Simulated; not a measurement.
## BiB (model cell, started as layered BN type), mode at q = (0.333, 0.333, 0) of 114.7i cm⁻¹, pattern of space group no. 150: energy from the parent against largest atomic shift, fitted and tested on a withheld row

System: BiB (model cell, started as layered BN type), mode at q = (0.333, 0.333, 0) of 114.7i cm⁻¹, pattern of space group no. 150, 6 B and 6 Bi in the cell. Cell as run: a = 5.333, b = 7.210, c = 7.210 Å, angles 60.0, 90.0, 90.0°, 12 atoms. From the study “BiB (model cell, started as layered BN type): a soft mode frozen in”.

Method: DFT LDA, scalar-relativistic, plane waves, PAW. Settings shared by all rows: cutoff 420 eV, Methfessel-Paxton occupations, smearing width 0.2 eV. How so shallow a well moves with the k mesh was not tested. Each path keeps the symmetry of its pattern, so a lower phase may lie along a pattern not tried. Spin-orbit coupling is left out, which can matter for the heavy elements here. The starting cell was built on a prototype and not taken from a measurement, so the phase need not exist.

Computed values, one withheld:

```csv
largest atomic shift (Å),energy from the parent (meV/atom)
0,0.00
0.04,-0.12
0.08,?
0.14,-0.61
0.22,1.54
0.32,13.05
```

**Question.** What energy from the parent should the row at largest atomic shift = 0.08 Å hold? Fit a suitable law to the other rows.

**Law.** Measured from the parent, where it is zero, the energy is expanded in even powers of the amplitude, as for a mode whose two signs are alike. In symbols, E = c2 u² + c4 u⁴ + c6 u⁶, with energy from the parent in meV/atom.

**Fit.** Least squares on 4 rows gives c2 = -78.7166, c4 = 2526.25 and c6 = -5009.69.

```csv
largest atomic shift (Å),computed,fit,computed − fit
0.04,-0.12,-0.119,-0.001
0.14,-0.61,-0.610,0.000
0.22,1.54,1.540,0.000
0.32,13.05,13.050,0.000
```

The quadratic term is negative, so the parent is unstable along this mode; the fit's minimum lies at u = 0.128 Å, 0.634 meV/atom down.

**Prediction.** At largest atomic shift = 0.08 Å the law predicts -0.402 meV/atom. The computed value is -0.41 meV/atom, 0.008 below the prediction. The row lies between fitted rows, so this is an interpolation.

Measured cost of this study's runs, whether or not they are used above (LDA, BiB, cutoff 420 eV), all on 4 threads of Intel Xeon 6975P-C (Granite Rapids), shared host:

| run | atoms | k-mesh | q-mesh | runs | wall time |
| --- | --- | --- | --- | --- | --- |
| SCF | 4 | 6×6×4 | – | 1 | 0.44 s |
| cell relaxation | 4 | 12×12×8 | – | 5 | 2.6 to 23 s each |
| DFPT phonons | 4 | 12×12×8 | – | 2 | 33 to 37 s each |
| DFPT phonons | 4 | 12×12×8 | 3×3×2 | 1 | 4.7 min |
| SCF | 4 | 12×12×8 | – | 7 | 1.1 to 1.8 s each |
| SCF | 12 | 8×6×6 | – | 6 | 3.9 to 6.7 s each |

[Logs are printed without paths, hosts, clocks, repeated set-up lines and the standing remarks that a program may print on its own settings, such as how far it seeks lower states.]

[Hosts, paths, dates, database ids (printed as entryN), source tags and the programs' standing remarks are cut or masked in the printed files.]
